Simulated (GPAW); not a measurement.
# Core-hole calculation of the V K edge in VF3 (P-1)

What does one-electron theory with a core hole give for the V K edge of VF3 (P-1)?

Main program and level: GPAW 26.7.0; X-ray absorption from dipole matrix elements to empty bands, plane-wave PAW LDA+U.

**1. The starting structure**

It takes space group P-1 (No. 2, triclinic). Conventional cell: a = 5.052 Å, b = 5.059 Å, c = 5.302 Å, α = 62.15°, β = 62.09°, γ = 60.49°. Nearest to V lie 6 F at 1.92 to 1.96 Å. Nearest to V lie 6 F at 1.92 to 1.97 Å. Nearest to F lie 2 V at 1.92 to 1.96 Å. F has 2 V at 1.93 to 1.95 Å nearest. Nearest to F lie 2 V at 1.92 to 1.97 Å. Farther neighbours and most contacts between anions are not listed.

**2. Ground state of the crystal**

The ground state comes first: it tells whether the system has a gap, which decides how the excited electron is treated.

Contents of scf.py:

```python
import numpy as np
from ase import Atoms
from ase.parallel import parprint, paropen
from gpaw import GPAW, PW, FermiDirac, Mixer, MixerDif, setup_paths
from gpaw.test import gen
setup_paths.insert(0, '.')
gen('V', name='nch1s', xcname='LDA', corehole=(1, 0, 0), write_xml=True)
from gpaw.mpi import world
world.barrier()

atoms = Atoms('V2F6',
    cell=[[5.05196415, 0, 0],
     [2.49215489, 4.40223015, 0],
     [2.48160734, 1.44123322, 4.45865183]],
    scaled_positions=[[0, 0, 0],
     [0.5, 0.5, 0.5],
     [0.62602436, 0.25797291, 0.24616505],
     [0.13106981, 0.37018623, 0.74883404],
     [0.24182503, 0.87561822, 0.25276351],
     [0.37397564, 0.74202709, 0.75383495],
     [0.86893019, 0.62981377, 0.25116596],
     [0.75817497, 0.12438178, 0.74723649]],
    magmoms=[2.0, -2.0, 0.0, 0.0, 0.0, 0.0, 0.0, 0.0],
    pbc=True)
atoms.calc = calc = GPAW(legacy_gpaw=True, mode=PW(500, force_complex_dtype=True), xc='LDA', setups={'V': ':d,3', 0: 'nch1s:d,3'},
    kpts={'size': (4, 3, 3), 'gamma': True}, occupations=FermiDirac(0.05),
    charge=0, mixer=MixerDif(0.05, 8, 50), maxiter=150,
    convergence={'density': 0.0001, 'eigenstates': 1e-6}, txt='scf.txt')
energy = atoms.get_potential_energy() + calc.get_reference_energy()
ef = calc.get_fermi_level()
out = dict(energy=energy, fermi=ef, forces=atoms.get_forces().tolist(), magmoms=atoms.get_magnetic_moments().tolist())
parprint(f'all-electron energy {energy:.4f} eV, Fermi level {ef:.4f} eV')
ev = np.array([[calc.get_eigenvalues(k, s) for k in range(len(calc.get_ibz_k_points()))] for s in range(calc.get_number_of_spins())])
out['homo'], out['lumo'], out['counts'] = ev[ev < ef].max(), ev[ev > ef].min(), sorted(set((ev < ef).sum((0, 2)).tolist()))
out['filled'] = (ev[:, 0] < ef).sum(1).tolist()
import json
with paropen('out.json', 'w') as f:
    json.dump(out, f)
```

Launch:

```sh
> OMP_NUM_THREADS=1 mpirun -n 4 gpaw python scf.py
```

Numbers of over 12 decimals in the logs are rounded to 6 here.

The log of the run:

```text
Input parameters:
  convergence: {density: 0.0001,
                eigenstates: 1e-06}
  kpts: {gamma: True,
         size: (4, 3, 3)}
  maxiter: 150
  mixer: {backend: pulay,
          beta: 0.05,
          method: difference,
          nmaxold: 8,
          weight: 50}
  mode: {ecut: 500.0,
         force_complex_dtype: True,
         name: pw}
  occupations: {fixmagmom: False,
                name: fermi-dirac,
                width: 0.05}
  setups: {0: nch1s:d,3,
           V: :d,3}

Initialize ...

[... PAW data sets ...]

Reference energy: -67728.956422  # eV

Spin-polarized calculation.
Initial magnetic moment: 0.000000

[... convergence settings ...]
Symmetries present (total): 2
  [... symmetry matrices ...]

36 k-points: 4 x 3 x 3 Monkhorst-Pack grid + [1/8,0.000000,0.000000]
19 k-points in the irreducible part of the Brillouin zone
       k-points in crystal coordinates                weights
   0:     0.00000000    0.00000000    0.00000000          1/36
   1:     0.00000000    0.00000000    0.33333333          2/36
   2:     0.00000000    0.33333333   -0.33333333          2/36
   3:     0.00000000    0.33333333    0.00000000          2/36
   4:     0.00000000    0.33333333    0.33333333          2/36
   5:     0.25000000   -0.33333333   -0.33333333          2/36
   6:     0.25000000   -0.33333333    0.00000000          2/36
   7:     0.25000000   -0.33333333    0.33333333          2/36
   8:     0.25000000    0.00000000   -0.33333333          2/36
   9:     0.25000000    0.00000000    0.00000000          2/36
          ...
  18:     0.50000000    0.33333333    0.33333333          2/36

Wave functions: Plane wave expansion
  Cutoff energy: 500.000 eV
  Number of coefficients (min, max): 2505, 2527
  Pulay-stress correction: 0.000000 eV/Ang^3 (de/decut=0.000000)
  Using FFTW library
  Wavefunction extrapolation:
    Improved wavefunction reuse through dual PAW basis

Occupation numbers: Fermi-Dirac:
  width: 0.0500  # eV

Eigensolver
   Davidson(niter=2)

Densities:
  Coarse grid: 27*27*28 grid
  Fine grid: 54*54*56 grid
  Total Charge: 0.000000

Density mixing:
  Method: difference
  Backend: pulay
  Linear mixing parameter: 0.05
  old densities: 8
  Width of damping distribution: 1.1
  Damping of long wavelength oscillations: 50

[... Hamiltonian set-up ...]
Number of atoms: 8
Number of atomic orbitals: 50
Number of bands in calculation: 45
Number of valence electrons: 68
Bands to converge: occupied

... initialized

Initializing position-dependent things.

Density initialized from atomic densities
Creating initial wave functions:
  45 bands from LCAO basis set

                       F
                 F     F
                    FV
                         F
                   F

       V

Atomic positions and initial magnetic moments

Positions:
   0 V      0.000000    0.000000    0.000000    ( 0.0000,  0.0000,  2.0000)
   1 V      5.012863    2.921732    2.229326    ( 0.0000,  0.0000, -2.0000)
   2 F      4.416446    1.490437    1.097564    ( 0.0000,  0.0000,  0.0000)
   3 F      3.443033    2.708889    3.338790    ( 0.0000,  0.0000,  0.0000)
   4 F      4.031127    4.218964    1.126984    ( 0.0000,  0.0000,  0.0000)
   5 F      5.609280    4.353026    3.361088    ( 0.0000,  0.0000,  0.0000)
   6 F      6.582693    3.134574    1.119862    ( 0.0000,  0.0000,  0.0000)
   7 F      5.994599    1.624499    3.331667    ( 0.0000,  0.0000,  0.0000)

Unit cell:
           periodic     x           y           z      points  spacing
  1. axis:    yes    5.051964    0.000000    0.000000    27     0.1549
  2. axis:    yes    2.492155    4.402230    0.000000    27     0.1551
  3. axis:    yes    2.481607    1.441233    4.458652    28     0.1592

  Lengths:   5.051964   5.058702   5.302368
  Angles:   62.153493  62.094237  60.485283

Effective grid spacing dv^(1/3) = 0.1694

iter:   1   -52.063158                   -0.0000
iter:   2   -52.257949   -0.91  -1.25    -0.0016
iter:   3   -51.269950   -0.86  -1.29    -0.0282
iter:   4   -51.516784   -0.85  -1.45    -0.0073
iter:   5   -51.674848   -2.18  -1.59    -0.0001
iter:   6   -52.031658   -2.19  -1.65    +0.0003
iter:   7   -51.987098   -2.02  -2.36    +0.0000
iter:   8   -51.976733   -2.95  -2.38    +0.0000
iter:   9   -51.984493c  -3.70  -2.59    +0.0000
iter:  10   -51.985244c  -4.36  -2.59    +0.0000
[... 44 further cycles ...]
iter:  55   -51.992622c  -5.66  -3.52    -0.0000
iter:  56   -51.992662c  -6.42c -3.40    -0.0000
iter:  57   -51.992817c  -6.57c -3.44    -0.0000
iter:  58   -51.991836c  -6.13c -3.46    -0.0000
iter:  59   -51.992614c  -6.17c -3.39    -0.0000
iter:  60   -51.997777c  -5.59  -3.48    -0.0000
iter:  61   -51.994360c  -6.32c -3.56    -0.0000
iter:  62   -51.985662c  -5.38  -3.48    -0.0000
iter:  63   -51.974592c  -5.05  -3.73    -0.0000
iter:  64   -51.963955c  -6.15c -4.06c   -0.0000

Converged after 64 iterations.

Dipole moment: (-0.000000, -0.000000, -0.000000) |e|*Ang

Total magnetic moment: (0.000000, 0.000000, -0.000000)
Local magnetic moments:
   0 V  ( 0.000000,  0.000000,  1.824040)
   1 V  ( 0.000000,  0.000000, -1.824147)
   2 F  ( 0.000000,  0.000000,  0.007706)
   3 F  ( 0.000000,  0.000000,  0.002198)
   4 F  ( 0.000000,  0.000000, -0.009592)
   5 F  ( 0.000000,  0.000000,  0.007706)
   6 F  ( 0.000000,  0.000000,  0.002198)
   7 F  ( 0.000000,  0.000000, -0.009592)

Energy contributions relative to reference atoms: (reference = -67728.956422)

Kinetic:        +42.555572
Potential:      -46.840682
External:        +0.000000
XC:             -48.825231
Entropy (-ST):   -0.000000
Local:           +1.146386
SIC:             +0.000000
--------------------------
Free energy:    -51.963955
Extrapolated:   -51.963955

Spin contamination: 2.023177 electrons
Showing only first 2 kpts
                      Up                     Down
 Kpt  Band  Eigenvalues  Occupancy  Eigenvalues  Occupancy
  0    32      0.99490    1.00000      1.00797    1.00000
  0    33      1.08237    1.00000      1.07725    1.00000
  0    34      3.85517    0.00000      3.84285    0.00000
  0    35      5.02617    0.00000      5.03189    0.00000

  1    32      1.21652    1.00000      1.23001    1.00000
  1    33      1.31318    1.00000      1.29990    1.00000
  1    34      4.02264    0.00000      4.02022    0.00000
  1    35      5.21236    0.00000      5.23480    0.00000

Fermi level: 2.64537

Gap: 2.476 eV
Transition (v -> c):
  (s=0, k=2, n=33, [0.00, 0.33, -0.33]) -> (s=1, k=0, n=34, [0.00, 0.00, 0.00])
Direct/indirect transitions are different
Direct gap: 2.563 eV
Transition at: (s=0->1, k=10, n=33, [0.25, 0.00, 0.33])

Forces in eV/Ang:
  0 V     0.00000    0.00000    0.00000
  1 V     0.00000    0.00000    0.00000
  2 F     0.11302    0.07787    0.09400
  3 F     0.11539   -0.15487   -0.02190
  4 F    -0.14158   -0.04150   -0.11601
  5 F    -0.11302   -0.07787   -0.09400
  6 F    -0.11539    0.15487    0.02190
  7 F     0.14158    0.04150    0.11601
Scalar-relativistic atomic LDA calculation for V (Vanadium, Z=23)
Core hole in 1s state (1s occupation: 2.0)
600 radial gridpoints.
|------------------------------------------------|
|------------------------------------------------|
[... the atom generator's iteration count ...]

Energy contributions:
-------------------------
Kinetic:     +955.029371
XC:           -43.122236
Potential:  -1858.849044
-------------------------
Total:       -946.941909

state      eigenvalue         ekin         rmax
-----------------------------------------------
1s^2.0 :  -196.597232   257.919670        0.044
2s^2.0 :   -22.085145    45.302139        0.256
2p^6.0 :   -18.478769    44.150141        0.208
3s^2.0 :    -2.565793     9.552670        0.820
3p^6.0 :    -1.615533     8.189495        0.844
3d^3.0 :    -0.197746     4.508086        0.888
4s^2.0 :    -0.178072     0.959169        2.730
4p^0.0 :    -0.056085     0.492748        3.640
-----------------------------------------------
(units: Bohr and Hartree)

Generating PAW setup
Kinetic energy of the core from tauc = 876.584188
Cutoffs:
rc(s)=2.370
rc(p)=2.420
rc(d)=2.210
rc(vbar)=2.310
rc(comp)=2.240
rc(nct)=2.420

Kinetic energy of the core states: 871.344464
Charge: 0.0
Core electrons: 10.0
Valence electrons: 13.0
Pseudo-core charge: 0.000000
Shape function alpha=1.993
Pseudo-electron charge 4.828295
state    eigenvalue         norm
--------------------------------
3s(2) :    -2.565793     0.236428
4s(2) :    -0.178072     1.003464
3p(6) :    -1.615533     0.171625
4p(0) :    -0.056085     0.989693
3d(3) :    -0.197746     0.439587
*d    :     0.802254
--------------------------------

Diagonalizing with gridspacing h=0.050

state   all-electron     PAW
-------------------------------
3s:      -2.565793    -2.566150
3p:      -1.615533    -1.616425
3d:      -0.197746    -0.198316
*f:                    0.067119
-------------------------------
all-electron energy -67780.9204 eV, Fermi level 2.6454 eV
```

It took 98 s on 4 MPI ranks of Intel Xeon Platinum 8375C at 2.90GHz (Ice Lake), shared host; peak memory 0.29 GiB; 6.5 min of CPU time.

The mesh shows a gap of 2.48 eV, so the hole is first treated in a charged cell, without the excited electron.

Site moments (μB): 1.82, -1.82, 0.01, 0.00, -0.01, 0.01, 0.00, -0.01.

**3. Spectrum without a core hole, V atom 1**

This cheap baseline ignores the attraction of the hole: it shows the absorber's empty states as they are in the ground state. The data set with a hole of occupation 0 only carries the core orbital.

The absorber has 2 F at 1.92 Å, 2 F at 1.95 Å and 2 F at 1.96 Å (octahedral, site symmetry -1).

Contents of xas.py:

```python
import numpy as np
from ase import Atoms
from ase.parallel import parprint, paropen
from gpaw import GPAW, PW, FermiDirac, Mixer, MixerDif, setup_paths
from gpaw.test import gen
setup_paths.insert(0, '.')
gen('V', name='nch1s', xcname='LDA', corehole=(1, 0, 0), write_xml=True)
from gpaw.mpi import world
world.barrier()

atoms = Atoms('V2F6',
    cell=[[5.05196415, 0, 0],
     [2.49215489, 4.40223015, 0],
     [2.48160734, 1.44123322, 4.45865183]],
    scaled_positions=[[0, 0, 0],
     [0.5, 0.5, 0.5],
     [0.62602436, 0.25797291, 0.24616505],
     [0.13106981, 0.37018623, 0.74883404],
     [0.24182503, 0.87561822, 0.25276351],
     [0.37397564, 0.74202709, 0.75383495],
     [0.86893019, 0.62981377, 0.25116596],
     [0.75817497, 0.12438178, 0.74723649]],
    magmoms=[2.0, -2.0, 0.0, 0.0, 0.0, 0.0, 0.0, 0.0],
    pbc=True)
atoms.calc = calc = GPAW(legacy_gpaw=True, mode=PW(500, force_complex_dtype=True), xc='LDA', setups={'V': ':d,3', 0: 'nch1s:d,3'},
    kpts={'size': (4, 3, 3), 'gamma': True}, occupations=FermiDirac(0.02),
    charge=0, mixer=MixerDif(0.05, 8, 50), maxiter=150,
    convergence={'density': 0.0001, 'eigenstates': 1e-6}, txt='scf.txt')
energy = atoms.get_potential_energy() + calc.get_reference_energy()
ef = calc.get_fermi_level()
out = dict(energy=energy, fermi=ef, forces=atoms.get_forces().tolist(), magmoms=atoms.get_magnetic_moments().tolist())
parprint(f'all-electron energy {energy:.4f} eV, Fermi level {ef:.4f} eV')
ev = np.array([[calc.get_eigenvalues(k, s) for k in range(len(calc.get_ibz_k_points()))] for s in range(calc.get_number_of_spins())])
out['homo'], out['lumo'], out['counts'] = ev[ev < ef].max(), ev[ev > ef].min(), sorted(set((ev < ef).sum((0, 2)).tolist()))
out['filled'] = (ev[:, 0] < ef).sum(1).tolist()

from ase.units import Ha
from gpaw.xas import dipole_matrix_elements
nb = int(calc.get_number_of_electrons() / 2) + 72
top, nb = nb, nb + 8 + nb // 12
nscf = calc.fixed_density(kpts={'size': (3, 3, 3), 'gamma': True}, nbands=nb,
    convergence={'bands': top, 'eigenstates': 5e-3}, maxiter=60, txt='nscf.txt')
cell = atoms.cell.array
ops = [cell.T @ U.T @ np.linalg.inv(cell.T) for U in nscf.wfs.kd.symmetry.op_scc]
filled = [34, 34]  # bands filled in the ground state, by spin
E = np.arange(-25, 34, 0.1)
fwhm = np.interp(E, [4, 25], [1.01, 3.5])
Y, X, zero, highest = 0, 0, 1e9, 1e9
for spin in range(nscf.get_number_of_spins()):
    wfs = nscf.wfs
    mine = wfs.bd.get_slice()  # this rank's bands
    A = dipole_matrix_elements(wfs.setups[0])
    eps = np.zeros((wfs.kd.nibzkpts, nb))
    d = np.zeros((3, A.shape[1], wfs.kd.nibzkpts, nb), complex)
    for kpt in wfs.kpt_u:
        if kpt.s == spin and 0 in kpt.P_ani:
            eps[kpt.k, mine] = kpt.eps_n * Ha
            d[:, :, kpt.k, mine] = (kpt.weight * wfs.nspins / 2) ** 0.5 * np.inner(A, kpt.P_ani[0])
    world.sum(eps)
    world.sum(d)
    T = np.einsum('amkn,bmkn->abkn', d, d.conj()).real
    T = sum(np.einsum('ai,ijkn,bj->abkn', R, T, R) for R in ops) / len(ops)
    empty = np.ones_like(eps, bool) & (np.arange(nb) >= filled[spin])
    zero, highest = min(zero, eps[empty].min()), min(highest, eps[:, top - 1].min())
    lines = [(eps, T, empty)] if spin == 0 else lines + [(eps, T, empty)]
for eps, T, empty in lines:
    f = np.einsum('aakn->akn', T).reshape(3, -1)
    x = eps.ravel() - zero
    w = np.interp(x, E, fwhm) / 2.35482
    g = np.exp(-0.5 * ((E[:, None] - x) / w) ** 2) / (w * (2 * np.pi) ** 0.5)
    Y = Y + (f * empty.ravel()) @ g.T
    X = X + (f * ~empty.ravel()) @ g.T
out.update(E=E.round(2).tolist(), xas=Y.tolist(), xes=X.tolist(), zero=zero, valid=highest - zero, nk=len(eps), nb=nb)
for i in range(0, len(E), 10):
    parprint(f'{E[i]:7.2f}', *(f'{v:10.3e}' for v in Y[:, i]))
import json
with paropen('out.json', 'w') as f:
    json.dump(out, f)
```

Launch:

```sh
> OMP_NUM_THREADS=1 mpirun -n 4 gpaw python xas.py
```

The log of the run:

```text
Input parameters:
  convergence: {density: 0.0001,
                eigenstates: 1e-06}
  kpts: {gamma: True,
         size: (4, 3, 3)}
  maxiter: 150
  mixer: {backend: pulay,
          beta: 0.05,
          method: difference,
          nmaxold: 8,
          weight: 50}
  mode: {ecut: 500.0,
         force_complex_dtype: True,
         name: pw}
  occupations: {fixmagmom: False,
                name: fermi-dirac,
[...]
3s:      -2.565793    -2.566150
3p:      -1.615533    -1.616425
3d:      -0.197746    -0.198316
*f:                    0.067119
-------------------------------
all-electron energy -67780.9464 eV, Fermi level 2.8697 eV
 -25.00 7.481e-254 1.096e-253 2.480e-254
 -24.00 4.176e-244 6.132e-244 1.406e-244
 -23.00 1.484e-234 2.183e-234 5.093e-235
 -22.00 3.355e-225 4.944e-225 1.181e-225
[...]
32.00  1.512e-06  1.478e-06  1.841e-06
  33.00  1.754e-06  1.687e-06  1.905e-06
[key lines of the parts left out:]
Converged after 119 iterations.
Dipole moment: (-0.000000, -0.000000, -0.000000) |e|*Ang
Free energy:    -51.990000
Fermi level: 2.86970
```

It took 3.3 min on 4 MPI ranks; peak memory 0.4 GiB; 13 min of CPU time.

The V K spectrum, V atom 1, no core hole (energy from the lowest empty level; intensity scaled to a mean of 1 over the first 20 eV; polarised curves are means over the symmetry-equivalent atoms):

```tsv
E (eV)	isotropic	ε ∥ x	ε ∥ y	ε ∥ z
-2.0	0.00	0.00	0.00	0.00
-1.0	0.00	0.00	0.00	0.00
0.0	0.01	0.00	0.02	0.01
1.0	0.02	0.02	0.04	0.02
2.0	0.12	0.13	0.13	0.10
3.0	0.09	0.10	0.11	0.07
4.0	0.10	0.12	0.09	0.09
5.0	0.07	0.08	0.07	0.07
6.0	0.12	0.12	0.10	0.16
7.0	0.35	0.32	0.30	0.41
8.0	0.40	0.38	0.36	0.46
9.0	0.80	0.72	0.71	0.96
10.0	0.93	0.94	0.92	0.94
11.0	0.87	0.98	1.01	0.61
12.0	1.11	1.18	1.28	0.87
13.0	1.45	1.48	1.56	1.31
14.0	1.84	1.79	1.80	1.93
15.0	2.42	2.19	2.19	2.89
16.0	2.48	2.15	2.22	3.06
17.0	1.99	1.69	1.82	2.46
18.0	1.79	1.62	1.77	1.99
19.0	1.99	2.07	2.22	1.67
20.0	2.10	2.43	2.52	1.37
21.0	1.86	2.21	2.22	1.16
22.0	1.52	1.70	1.67	1.19
23.0	1.34	1.35	1.32	1.35
24.0	1.24	1.18	1.17	1.38
25.0	1.14	1.07	1.09	1.26
26.0	1.08	1.03	1.04	1.17
27.0	1.04	1.02	0.99	1.11
28.0	0.98	0.98	0.92	1.04
29.0	0.97	0.97	0.90	1.05
30.0	1.16	1.11	1.06	1.32
31.0	1.59	1.47	1.44	1.85
32.0	2.05	1.92	1.88	2.34
```

Main maxima below 30 eV (height): 3.6 eV (0.15), 9.7 eV (0.95), 15.6 eV (2.56) and 19.8 eV (2.11). A K edge sees empty p states. The first eV above the zero hold little dipole weight, as the lowest empty bands are of d character; the main edge, of 4p character, rises through 0.6 near 9 eV above the zero.

The same matrix elements for filled bands give the V K emission of V atom 1 (ground-state approximation; energy from the lowest empty level, largest value 1):

```tsv
E (eV)	emission
-24.00	0.61
-23.25	0.04
-22.50	0.00
-21.75	0.00
-21.00	0.00
-20.25	0.00
-19.50	0.00
-18.75	0.00
-18.00	0.00
-17.25	0.00
-16.50	0.00
-15.75	0.00
-15.00	0.00
-14.25	0.00
-13.50	0.00
-12.75	0.00
-12.00	0.00
-11.25	0.00
-10.50	0.00
-9.75	0.00
-9.00	0.05
-8.25	0.42
-7.50	0.97
-6.75	0.54
-6.00	0.20
-5.25	0.12
-4.50	0.01
-3.75	0.00
-3.00	0.01
-2.25	0.01
-1.50	0.00
-0.75	0.00
0.00	0.00
0.75	0.00
1.50	0.00
2.25	0.00
3.00	0.00
```

Emission maxima: -24.4 eV (0.86) and -7.4 eV (1.00).

[end of part 1 of 4]

[Banner, clock and machine lines of the logs are left out without a mark of their own.]

[Logs are printed without paths, hosts, clocks, repeated set-up lines and the standing remarks that a program may print on its own settings, such as how far it seeks lower states.]

[Hosts, paths, dates, database ids (printed as entryN), source tags and the programs' standing remarks are cut or masked in the printed files.]

[Lists of maxima count a maximum above −3 eV only where it reaches 4 % of the highest in the window and stands out from its surroundings by 2 % of it (1.5 % where it reaches 55 %); shoulders and weaker maxima are passed over, and of the rest the first, up to two pre-edge ones and the few strongest are named.]
